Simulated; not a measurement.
# λ, α²F and ρ(T) of Al-Rh-Rh-Al stack of (100) layers

Aim: how strongly do electrons couple to phonons in Al-Rh-Rh-Al stack of (100) layers, and what resistivity does that give?

Main program and level: unnamed code; DFT PBEsol, scalar-relativistic, plane waves, PAW; PAW set soft_1.

## (1) Set-up

The cell holds 4 atoms: 2 Al and 2 Rh. Its edges and angles: a = 2.687 Å, b = 2.687 Å, c = 16.700 Å, α = 90.0°, β = 90.0°, γ = 90.0°. Vacuum lies along c.

## (2) Rough relaxation

Large forces or a large pressure at the start call for a first relaxation with loose thresholds.

Input file input.yaml:

```yaml
crystal:
  lattice:
    - [2.68701, 0.0, 0.0]
    - [0.0, 2.68701, 0.0]
    - [0.0, 0.0, 16.7]
  atoms:
    - { symbol: Al, position: [0.0, 0.0, 0.32934132] }
    - { symbol: Rh, position: [0.5, 0.5, 0.44311377] }
    - { symbol: Rh, position: [0.0, 0.0, 0.55688623] }
    - { symbol: Al, position: [0.5, 0.5, 0.67065868] }
  periodic: [true, true, false]
kpoints:
  mp_grid: { grid: [8, 8, 1] }
hamiltonian:
  xc: pbesol
  pseudopotentials: { kind: paw, paw: { folder: soft_1 }, xc_functional: pbe }
scf:
  occupations: { method: gaussian, width: 0.1 }
output:
  forces: true
  stress: true
  eigenvalues: true
relax:
  adjacent_minimum: "off"
  f_tol: 0.05
  max_steps: 80
  cell: { stress_2d_tol: 0.02 }
```

Command:

```console
$ dft run input.yaml --threads 4 --pin off --max-ram 12288MiB --backend cpu --events-out ev --progress --plain --runs-dir out
```

Numbers of over 12 decimals in the logs are rounded to 6 here.

What it wrote:

```text
Warning: crystal.periodic: the lattice vector that does not repeat stood 0.000° off the slab's normal, 16.700 Å along it as the deck builds it. The run solves the slab on a vector along the normal, 35.200 Å long, with every atom where it was (on the deck's vector they left 11.00 Å outside them, and the widest stretch free of ions among them is 1.90 Å). A fractional position that the run reports is one of the run's ce [...]
The last accepted step is kept in <dir> (removed where the run ends without a failure and the disk answers)
crystal.periodic: the lattice vector that does not repeat stood 0.000° off the slab's normal, 16.700 Å along it as the deck builds it. The run solves the slab on a vector along the normal, 35.200 Å long, with every atom where it was (on the deck's vector they left 11.00 Å outside them, and the widest stretch free of ions among them is 1.90 Å). A fractional position that the run reports is one of the run's cell, which [...]
Engine: dft, aarch64-unknown-linux-gnu
Pseudopotentials: kind: paw
Pseudopotential: Al, paw, valence charge 3, recommended cutoff 420 eV (normal), soft_1/Al.paw
Pseudopotential: Rh, paw, valence charge 17, recommended cutoff 420 eV (normal), soft_1/Rh.paw
Functional definition: PBEsol
  exchange = pbesol_x
  correlation = pbesol_c
Crystal: 4 atoms, lattice volume = 254.145 Å³
Basis set: ecut = 420 eV, 5041 PW (Γ), exchange–correlation on 36×36×480 points (8 copies of the dense FFT grid, shifted against one another)
Bands: 24, of which v1, the nominal top of the filled ones, is band 20 counted from 1 (19 counted from 0)
Symmetry: 16 space group operations
Space group: P4/nmm (ITA 129), of the structure as read, at distance tolerance 6.3e-5 Å
k-points: 15 of 64
Non-local potential: Al, projectors of the file, l = 0: 2, l = 1: 2, l = 2: 1
Non-local potential: Rh, projectors of the file, l = 0: 3, l = 1: 2, l = 2: 2, l = 3: 1
PAW form: soft (Blöchl's): semilocal exchange-correlation on the pseudo side does not see the compensation charge
PAW frozen core: Al, regenerated for the run's functional, and the local potential with it (the file was generated under x = pbe(κ = 0.804, μ = 0.219515), c = pbe(β = 0.066725))
PAW frozen core: Rh, regenerated for the run's functional, and the local potential with it (the file was generated under x = pbe(κ = 0.804, μ = 0.219515), c = pbe(β = 0.066725))
PAW one-centre angular grid: Al, 110 points (default); XC on 64 Gauss nodes
PAW one-centre angular grid: Rh, 590 points (default); XC on 64 Gauss nodes
Initial density: superposition of atomic densities (neutral atoms: chi_scale 0, normalization atom)
Initial wavefunctions: pseudopotential atomic-orbital guess
Functional: x = pbesol(κ = 0.804, μ = 0.123457), c = pbesol(β = 0.046)
SCF iter   1: F=—  HF=-13728.302096 eV  |F-HF|=—  |Δ(HF+E_count)|=         —  Δρ=3.96e-2  dr2=4.97e0  ethr=3.10e-3  ⟨swp⟩=14.1  Hψ=3112  notcnv=0
preconditioner: auto → LDOS  [metal: Δε(μ)=0.068 eV  Ē_g=5.409 eV  σ=0.100 eV  W_gap=0.33  n_scr=22 (ndim 8)  ℏωp=11.4 eV  f_vac=0.705  D(μ)=3.18/eV (n_scr^D=16)  β→1.0]
SCF iter   2: F=—  HF=-13728.925355 eV  |F-HF|=—  |Δ(HF+E_count)|=   6.23e-1  Δρ=5.73e-2  dr2=9.91e0  ethr=3.10e-3  ⟨swp⟩=4.5  Hψ=1127  notcnv=0  defer=4
SCF iter   3: F=—  HF=-13726.833940 eV  |F-HF|=—  |Δ(HF+E_count)|=    2.09e0  Δρ=9.77e-3  dr2=3.49e-1  ethr=3.10e-3  ⟨swp⟩=3.2  Hψ=1019  notcnv=0  defer=4
SCF iter   4: F=—  HF=-13726.792471 eV  |F-HF|=—  |Δ(HF+E_count)|=   4.15e-2  Δρ=1.32e-3  dr2=1.83e-2  ethr=8.73e-4  ⟨swp⟩=2.8  Hψ=766  notcnv=0  defer=6
SCF iter   5: F=—  HF=-13726.792435 eV  |F-HF|=—  |Δ(HF+E_count)|=   3.59e-5  Δρ=5.16e-4  dr2=1.19e-3  ethr=4.58e-5  ⟨swp⟩=3.3  Hψ=779  notcnv=0  defer=6
SCF iter   6: F=—  HF=-13726.792201 eV  |F-HF|=—  |Δ(HF+E_count)|=   2.34e-4  Δρ=2.29e-4  dr2=1.58e-4  ethr=2.98e-6  ⟨swp⟩=3.9  Hψ=853  notcnv=0  defer=6
SCF iter   7: F=—  HF=-13726.792186 eV  |F-HF|=—  |Δ(HF+E_count)|=   1.58e-5  Δρ=7.92e-5  dr2=2.47e-5  ethr=3.94e-7  ⟨swp⟩=3.2  Hψ=711  notcnv=0  defer=6
SCF iter   8: F=—  HF=-13726.792208 eV  |F-HF|=—  |Δ(HF+E_count)|=   2.28e-5  Δρ=2.36e-5  dr2=1.18e-6  ethr=6.17e-8  ⟨swp⟩=3.1  Hψ=751  notcnv=0  defer=6
SCF iter   9: F=-13726.792209 eV  HF=-13726.792209 eV  |F-HF|=8.19e-8  |Δ(HF+E_count)|=   1.28e-7  Δρ=5.64e-6  dr2=7.46e-8  ethr=2.50e-10  ⟨swp⟩=11.7  Hψ=2949  notcnv=0
SCF 1 converged in 9 iterations: F = -13726.792209 eV  dr2 = 7.46e-8
  greatest PAW one-centre occupation: 0.999 electrons in one spin orbital (limit 2), on the Rh atom at site 2 (counted from 0), in its partial waves of l = 0
relax step   1: F+E_penalty+E_count = -13726.79220866 eV  Δ(F+E_penalty+E_count) = +0.000e0 eV  max|allowed force component| = 8.689e-1 eV/Å  Δτ_max = 0.0000 Å  P = +0.293 N/m  Ω = 254.145 Å³  fix = [c, alpha, beta]  reactions: c +0.000 N/m  (9 SCF iters, dr2 threshold 1.00e-7 eV, accepted)
Crystal: 4 atoms, lattice volume = 260.473 Å³
Basis set: ecut = 420 eV, 5193 PW (Γ), exchange–correlation on 36×36×480 points (8 copies of the dense FFT grid, shifted against one another)
Initial density: handed on by an earlier stage of this run
Initial wavefunctions: those handed on with the density
SCF iter   1: F=—  HF=-13727.171989 eV  |F-HF|=—  |Δ(HF+E_count)|=         —  Δρ=1.19e-2  dr2=2.05e0  ethr=3.10e-3  ⟨swp⟩=14.6  Hψ=2479  notcnv=0
preconditioner: auto → LDOS  [metal: Δε(μ)=0.065 eV  Ē_g=5.392 eV  σ=0.100 eV  W_gap=0.33  n_scr=22 (ndim 8)  ℏωp=11.3 eV  f_vac=0.722  D(μ)=4.47/eV (n_scr^D=18)  β→1.0]
SCF iter   2: F=—  HF=-13727.049953 eV  |F-HF|=—  |Δ(HF+E_count)|=   1.22e-1  Δρ=3.63e-3  dr2=1.01e-1  ethr=3.10e-3  ⟨swp⟩=2.9  Hψ=725  notcnv=0  defer=5
SCF iter   3: F=—  HF=-13727.051336 eV  |F-HF|=—  |Δ(HF+E_count)|=   1.38e-3  Δρ=3.19e-3  dr2=4.80e-2  ethr=2.51e-4  ⟨swp⟩=3.3  Hψ=822  notcnv=0  defer=7
SCF iter   4: F=—  HF=-13727.038257 eV  |F-HF|=—  |Δ(HF+E_count)|=   1.31e-2  Δρ=7.62e-4  dr2=6.87e-3  ethr=1.20e-4  ⟨swp⟩=2.7  Hψ=696  notcnv=0  defer=7
SCF iter   5: F=—  HF=-13727.037442 eV  |F-HF|=—  |Δ(HF+E_count)|=   8.15e-4  Δρ=1.93e-4  dr2=6.92e-5  ethr=1.72e-5  ⟨swp⟩=3.8  Hψ=803  notcnv=0  defer=6
SCF iter   6: F=—  HF=-13727.037420 eV  |F-HF|=—  |Δ(HF+E_count)|=   2.16e-5  Δρ=7.59e-5  dr2=1.42e-5  ethr=1.73e-7  ⟨swp⟩=4.1  Hψ=957  notcnv=0  defer=6
SCF iter   7: F=—  HF=-13727.037424 eV  |F-HF|=—  |Δ(HF+E_count)|=   3.75e-6  Δρ=1.22e-5  dr2=5.35e-7  ethr=3.55e-8  ⟨swp⟩=3.5  Hψ=781  notcnv=0  defer=6
SCF iter   8: F=-13727.037425 eV  HF=-13727.037425 eV  |F-HF|=1.41e-7  |Δ(HF+E_count)|=   1.24e-6  Δρ=4.68e-6  dr2=1.11e-7  ethr=1.00e-9  ⟨swp⟩=14.2  Hψ=2391  notcnv=0
[...]
relax step   5: F+E_penalty+E_count = -13727.58395252 eV  Δ(F+E_penalty+E_count) = -9.604e-2 eV  max|allowed force component| = 2.906e-1 eV/Å  Δτ_max = 0.1760 Å  P = -0.942 N/m  Ω = 320.777 Å³  energy of the carried Pulay correction = -5.016e-3 eV  fix = [c, alpha, beta]  reactions: c +0.000 N/m  (8 SCF iters, dr2 threshold 4.00e-7 eV, accepted)
relax step   6: F+E_penalty+E_count = -13727.59363438 eV  Δ(F+E_penalty+E_count) = -9.682e-3 eV  max|allowed force component| = 9.559e-2 eV/Å  Δτ_max = 0.0264 Å  P = -0.476 N/m  Ω = 316.081 Å³  energy of the carried Pulay correction = -4.701e-3 eV  fix = [c, alpha, beta]  reactions: c +0.000 N/m  (7 SCF iters, dr2 threshold 4.00e-7 eV, accepted)
relax step   7: F+E_penalty+E_count = -13727.59461112 eV  Δ(F+E_penalty+E_count) = -9.767e-4 eV  max|allowed force component| = 4.197e-2 eV/Å  Δτ_max = 0.0183 Å  P = +0.325 N/m  Ω = 316.190 Å³  energy of the carried Pulay correction = -4.708e-3 eV  fix = [c, alpha, beta]  reactions: c +0.000 N/m  (5 SCF iters, dr2 threshold 4.00e-7 eV, accepted)
relax step   8: F+E_penalty+E_count = -13727.59485003 eV  Δ(F+E_penalty+E_count) = -2.389e-4 eV  max|allowed force component| = 3.554e-3 eV/Å  Δτ_max = 0.0050 Å  P = -0.019 N/m  Ω = 316.485 Å³  energy of the carried Pulay correction = -4.728e-3 eV  fix = [c, alpha, beta]  reactions: c +0.000 N/m  (5 SCF iters, dr2 threshold 1.07e-7 eV, accepted)
relax step   9: F+E_penalty+E_count = -13727.62074309 eV  Δ(F+E_penalty+E_count) = -2.589e-2 eV  max|allowed force component| = 6.587e-3 eV/Å  Δτ_max = 0.0000 Å  P = +0.575 N/m  Ω = 316.485 Å³  fix = [c, alpha, beta]  reactions: c +0.000 N/m  stress off target by 5.75e-1 N/m on what of the cell is left free  SCF on the basis re-selected at this cell (its energy is not comparable with the rows above)  (11 SCF iters)
relax step  10: F+E_penalty+E_count = -13727.62227487 eV  Δ(F+E_penalty+E_count) = -1.532e-3 eV  max|allowed force component| = 2.292e-3 eV/Å  Δτ_max = 0.0176 Å  P = +0.085 N/m  Ω = 319.232 Å³  energy of the carried Pulay correction = -1.890e-4 eV  fix = [c, alpha, beta]  reactions: c +0.000 N/m  (7 SCF iters, dr2 threshold 3.35e-7 eV, accepted)
relax step  11: F+E_penalty+E_count = -13727.62228968 eV  Δ(F+E_penalty+E_count) = -1.481e-5 eV  max|allowed force component| = 6.748e-4 eV/Å  Δτ_max = 0.0034 Å  P = +0.006 N/m  Ω = 319.748 Å³  energy of the carried Pulay correction = -2.243e-4 eV  fix = [c, alpha, beta]  reactions: c +0.000 N/m  (7 SCF iters, dr2 threshold 7.27e-9 eV, accepted)
iter 1 solved again at ethr=3.08e-7 eV; its pass at ethr=3.10e-3 eV (dr2=1.23e-4 eV) is discarded
SCF iter   1: F=—  HF=-13727.603047 eV  |F-HF|=—  |Δ(HF+E_count)|=         —  Δρ=4.39e-4  dr2=3.06e-5  ethr=3.08e-7  ⟨swp⟩=5.9  Hψ=4231  notcnv=0
preconditioner: auto → LDOS  [metal: Δε(μ)=0.020 eV  Ē_g=5.087 eV  σ=0.100 eV  W_gap=0.11  n_scr=20 (ndim 8)  ℏωp=10.2 eV  f_vac=0.758  D(μ)=2.38/eV (n_scr^D=12)  β→1.0]
SCF iter   2: F=—  HF=-13727.622448 eV  |F-HF|=—  |Δ(HF+E_count)|=   1.94e-2  Δρ=1.81e-5  dr2=8.05e-6  ethr=7.65e-8  ⟨swp⟩=4.2  Hψ=832  notcnv=0
SCF iter   3: F=—  HF=-13727.622284 eV  |F-HF|=—  |Δ(HF+E_count)|=   1.64e-4  Δρ=1.51e-5  dr2=1.83e-6  ethr=2.01e-8  ⟨swp⟩=2.6  Hψ=525  notcnv=0
SCF iter   4: F=—  HF=-13727.622508 eV  |F-HF|=—  |Δ(HF+E_count)|=   2.24e-4  Δρ=6.67e-6  dr2=4.08e-7  ethr=4.59e-9  ⟨swp⟩=3.1  Hψ=693  notcnv=0
SCF iter   5: F=—  HF=-13727.622511 eV  |F-HF|=—  |Δ(HF+E_count)|=   3.30e-6  Δρ=2.23e-6  dr2=2.30e-8  ethr=1.02e-9  ⟨swp⟩=2.8  Hψ=662  notcnv=0
SCF iter   6: F=—  HF=-13727.622513 eV  |F-HF|=—  |Δ(HF+E_count)|=   2.07e-6  Δρ=6.35e-7  dr2=5.50e-9  ethr=5.76e-11  ⟨swp⟩=3.5  Hψ=813  notcnv=0
SCF iter   7: F=—  HF=-13727.622514 eV  |F-HF|=—  |Δ(HF+E_count)|=   6.90e-7  Δρ=3.10e-7  dr2=1.43e-9  ethr=1.37e-11  ⟨swp⟩=3.1  Hψ=653  notcnv=0
SCF iter   8: F=—  HF=-13727.622514 eV  |F-HF|=—  |Δ(HF+E_count)|=   3.16e-8  Δρ=2.28e-7  dr2=4.27e-10  ethr=3.58e-12  ⟨swp⟩=2.9  Hψ=683  notcnv=0
SCF iter   9: F=—  HF=-13727.622514 eV  |F-HF|=—  |Δ(HF+E_count)|=   1.82e-8  Δρ=7.13e-8  dr2=2.42e-11  ethr=1.07e-12  ⟨swp⟩=3.0  Hψ=623  notcnv=0
SCF iter  10: F=-13727.622514 eV  HF=-13727.622514 eV  |F-HF|=1.35e-9  |Δ(HF+E_count)|=   6.76e-9  Δρ=1.35e-8  dr2=9.26e-13  ethr=1.00e-12  ⟨swp⟩=10.3  Hψ=2605  notcnv=0
SCF 12 converged in 10 iterations: F = -13727.622514 eV  dr2 = 9.26e-13
relax step  12: F+E_penalty+E_count = -13727.62251415 eV  Δ(F+E_penalty+E_count) = -2.245e-4 eV  max|allowed force component| = 7.708e-4 eV/Å  Δτ_max = 0.0000 Å  P = +0.007 N/m  Ω = 319.748 Å³  fix = [c, alpha, beta]  reactions: c +0.000 N/m  stress off target by 7.25e-3 N/m on what of the cell is left free  SCF on the basis re-selected at this cell (its energy is not comparable with the rows above)  (10 SCF iters)
basis re-selected at this cell: Δ(F+E_penalty+E_count) = -2.245e-4 eV, ΔP = +0.001 N/m vs the last step (what re-selecting the basis moved, of the pressure what is left beyond the Pulay correction that the steps carried, after the strain that the cell walked since its last selection, with what the two solves' SCF thresholds leave and, on support functions, any second-order correction that the steps lacked; it is no m [...]
SCF converged after 10 iterations
Free energy (F): -13727.622514 eV
Harris-Foulkes:  -13727.622514 eV  (|F-HF|=1.35e-9)
Internal energy: -13727.610565 eV  (E = F + TS)
E sigma→0 (E₀):  -13727.616539 eV
Entropy (-TS):   -0.011950 eV (-2.987 meV/atom)
Fermi energy:    -3.212738 eV
--- Per-component energies (eV) ---
  E_band       = -1078.773239
  E_kinetic    = 1124.943307
  E_local      = -120531.826123  (includes V_loc(G=0)·N_el)
  E_nonlocal   = 624.939175
  E_hartree    = 59428.192301
  E_xc         = -476.128509
  E_vxc        = -564.022565  (∫ρ·V_xc dr)
  E_paw        = -7996.258343  (= ΣΔE_a)
  E_vpaw       = -589.191811  (= ΣTr[D̂ρ^β])
  E_aug_tail   = 0.000162  (compensation charges beyond the density's cutoff)
  E_ewald      = 54097.936787
  E_core_change = 0.590679  (= ΣΔE_core)
  E_smearing   = -0.011950  (= −TS)
  E_closure    = 0.000000  (closes the sum)
  Σ components = -13727.622514   (vs F -13727.622514, Δ=0.00e0)
--- Forces (eV/Å), atoms counted from 1 ---
  atom   1  Al     0.00000000     0.00000000     0.00077078
  atom   2  Rh    -0.00000000     0.00000000     0.00001433
  atom   3  Rh    -0.00000000     0.00000000    -0.00001433
  atom   4  Al     0.00000000     0.00000000    -0.00077078
  max |Σ_I F_I| component: 1.08e-19 eV/Å
--- 2D stress c σ (N/m, compression-positive) ---
        0.007252      -0.000000       0.000000
       -0.000000       0.007252       0.000000
        0.000000       0.000000       0.000000
  P = ½ c Tr σ = 0.0073 N/m
--- Band table (eV; the first three rows and the last of 15) ---
  k-point 0: bands = [... 16 lower, -4.9629, -4.5448, -4.5448, -4.3316, -4.3054, -2.4855, -1.3348, 0.0043]
  k-point 1: bands = [... 16 lower, -5.3278, -5.0969, -4.5487, -4.3450, -3.9001, -2.3129, -0.9852, 0.2401]
  k-point 2: bands = [... 16 lower, -5.7561, -5.5441, -4.8760, -4.2287, -3.5259, -2.0038, -0.7330, -0.3198]
  k-point 14: bands = [... 16 lower, -3.8311, -3.8311, -3.4587, -3.4587, -1.1585, -1.1585, 0.0330, 0.0330]
--- Relaxed structure (10 steps of the walk, 10 accepted, 2 SCFs on fresh bases) ---
  F+E_penalty+E_count = -13727.62251415 eV   max|allowed force component| = 7.708e-4 eV/Å   (the final SCF, on the basis selected at the relaxed cell)
  cell:  # Å, volume = 319.7483 Å³
    - [3.013927, 0, 0.0]
    - [0, 3.013927, 0.0]
    - [0.0, 0.0, 35.199999824]
  atoms:
    - { symbol: Al, position: [0, 0, 0.178061] }
    - { symbol: Rh, position: [0.500000, 0.500000, 0.209357] }
    - { symbol: Rh, position: [0, 0, 0.265075] }
    - { symbol: Al, position: [0.500000, 0.500000, 0.296371] }
```

Elapsed: 45 s, on 4 threads of Arm Neoverse N1, shared host; peak memory 0.67 GiB; 2.9 min of CPU time.

Relaxation path:

```
step  energy less that of the first step (eV)  largest force component (eV/Å)  volume (Å³)
   1                                   0.0000                          0.8689       254.14
   2                                  -0.2452                          0.8514       260.47
   3                                  -0.4989                          0.2070       275.43
   4                                  -0.6957                          0.4017       293.82
   5                                  -0.7917                          0.2906       320.78
   6                                  -0.8014                          0.0956       316.08
   7                                  -0.8024                          0.0420       316.19
   8                                  -0.8026                          0.0036       316.49
  9*                                  -0.8285                          0.0066       316.49
  10                                  -0.8301                          0.0023       319.23
  11                                  -0.8301                          0.0007       319.75
 12*                                  -0.8303                          0.0008       319.75
```

Relaxation steps marked * repeat the geometry before them on a plane-wave basis chosen anew for their cell, so energy and pressure can jump there.

Forces are held to the 16 operations that the run works with; a distortion that breaks them can't arise in this run.

| cell as run | before | after | change |
| --- | --- | --- | --- |
| a (Å) | 2.687 | 3.014 | +12.2 % |
| b (Å) | 2.687 | 3.014 | +12.2 % |

The atoms that moved most (Å, along periodic axes as changes of fractional coordinates times the final cell, across vacuum about the mean position):

```
atom     dx     dy      dz  length
 Al1  0.000  0.000   0.768   0.768
 Al4  0.000  0.000  -0.768   0.768
 Rh2  0.000  0.000  -0.031   0.031
 Rh3  0.000  0.000   0.031   0.031
```

Final coordinates:

```xyz
4
Lattice="3.0139 0.0000 0.0000 0.0000 3.0139 0.0000 0.0000 0.0000 35.2000" Properties=species:S:1:pos:R:3
Al    0.0000    0.0000    6.2678
Rh    1.5070    1.5070    7.3694
Rh    0.0000    0.0000    9.3306
Al    1.5070    1.5070   10.4322
```

This step gave:

* metallic on mesh: yes
* gap on the k-mesh: 0 eV

The relaxation ends with a largest force component of 7.7e-4 eV/Å.

## (3) Relaxing cell and atoms

Lattice constant and positions set the bands and the force constants, so the cell is relaxed first.

input.yaml, the sections that differ from step 2:

```yaml
crystal:
  lattice:
    - [3.0139274359, 0.0, 0.0]
    - [0.0, 3.0139274359, 0.0]
    - [0.0, 0.0, 35.199999824]
  atoms:
    - { symbol: Al, position: [0.0, 0.0, 0.1780611223] }
    - { symbol: Rh, position: [0.5, 0.5, 0.2093565716] }
    - { symbol: Rh, position: [0.0, 0.0, 0.265075249] }
    - { symbol: Al, position: [0.5, 0.5, 0.2963706982] }
  periodic: [true, true, false]
kpoints:
  mp_grid: { grid: [10, 10, 1] }
relax:
  adjacent_minimum: "off"
  f_tol: 0.005
  max_steps: 80
  cell: { stress_2d_tol: 0.02 }
# hamiltonian, scf, output: as in step 2
```

What it wrote:

```text
[the first part of the log is left out]
  E_aug_tail   = 0.000212  (compensation charges beyond the density's cutoff)
  E_ewald      = 53076.241705
  E_core_change = 0.590679  (= ΣΔE_core)
  E_smearing   = -0.016933  (= −TS)
  E_closure    = 0.000000  (closes the sum)
  Σ components = -13727.627398   (vs F -13727.627398, Δ=0.00e0)
--- Forces (eV/Å), atoms counted from 1 ---
  atom   1  Al     0.00000000     0.00000000     0.00216108
  atom   2  Rh     0.00000000     0.00000000    -0.00264139
[...]
0.000000       0.001145       0.000000
        0.000000       0.000000       0.000000
  P = ½ c Tr σ = 0.0011 N/m
--- Band table (eV; the first three rows and the last of 21) ---
[...]
--- Relaxed structure (6 steps of the walk, 5 accepted, 1 SCFs on fresh bases) ---
[...]
cell:  # Å, volume = 326.7287 Å³
    - [3.046648, 0, 0.0]
    - [0, 3.046648, 0.0]
    - [0.0, 0.0, 35.199999824]
  atoms:
    - { symbol: Al, position: [0, 0, 0.179780] }
    - { symbol: Rh, position: [0.5, 0.5, 0.209794] }
    - { symbol: Rh, position: [0, 0, 0.264638] }
    - { symbol: Al, position: [0.5, 0.5, 0.294652] }
```

Run time: 41 s. Hardware: 4 threads; peak memory 0.68 GiB; 2.6 min of CPU time.

The steps of the relaxation:

```csv
step,energy less that of the first step (eV),largest force component (eV/Å),volume (Å³)
1,0.0000,0.0658,319.75
2,-0.0007,0.1553,321.56
3,-0.0039,0.0363,323.08
4,-0.0025,0.1272,325.32
5,-0.0050,0.0077,325.39
6,-0.0051,0.0025,326.73
7,-0.0056,0.0026,326.73
```

The log counts 1 steps on a newly chosen plane-wave basis, not all of them marked here; energy and pressure can jump at such steps. Relaxation step 4 was tried and not accepted.

```csv
cell as run,before,after,change
a (Å),3.014,3.047,+1.1 %
b (Å),3.014,3.047,+1.1 %
```

The atoms that moved most (Å, along periodic axes as changes of fractional coordinates times the final cell, across vacuum about the mean position):

| atom | dx | dy | dz | length |
| --- | --- | --- | --- | --- |
| Al1 | 0.000 | 0.000 | 0.061 | 0.061 |
| Al4 | 0.000 | 0.000 | -0.061 | 0.061 |
| Rh3 | 0.000 | 0.000 | -0.015 | 0.015 |
| Rh2 | 0.000 | 0.000 | 0.015 | 0.015 |

Final coordinates:

```xyz
4
Lattice="3.0466 0.0000 0.0000 0.0000 3.0466 0.0000 0.0000 0.0000 35.2000" Properties=species:S:1:pos:R:3
Al    0.0000    0.0000    6.3283
Rh    1.5233    1.5233    7.3847
Rh    0.0000    0.0000    9.3153
Al    1.5233    1.5233   10.3717
```

The relaxation ends with a largest force component of 0.0026 eV/Å.

[end of part 1 of 4]

[Logs are printed without paths, hosts, clocks, repeated set-up lines and the standing remarks that a program may print on its own settings, such as how far it seeks lower states.]

[Hosts, paths, dates, database ids (printed as entryN), source tags and the programs' standing remarks are cut or masked in the printed files.]
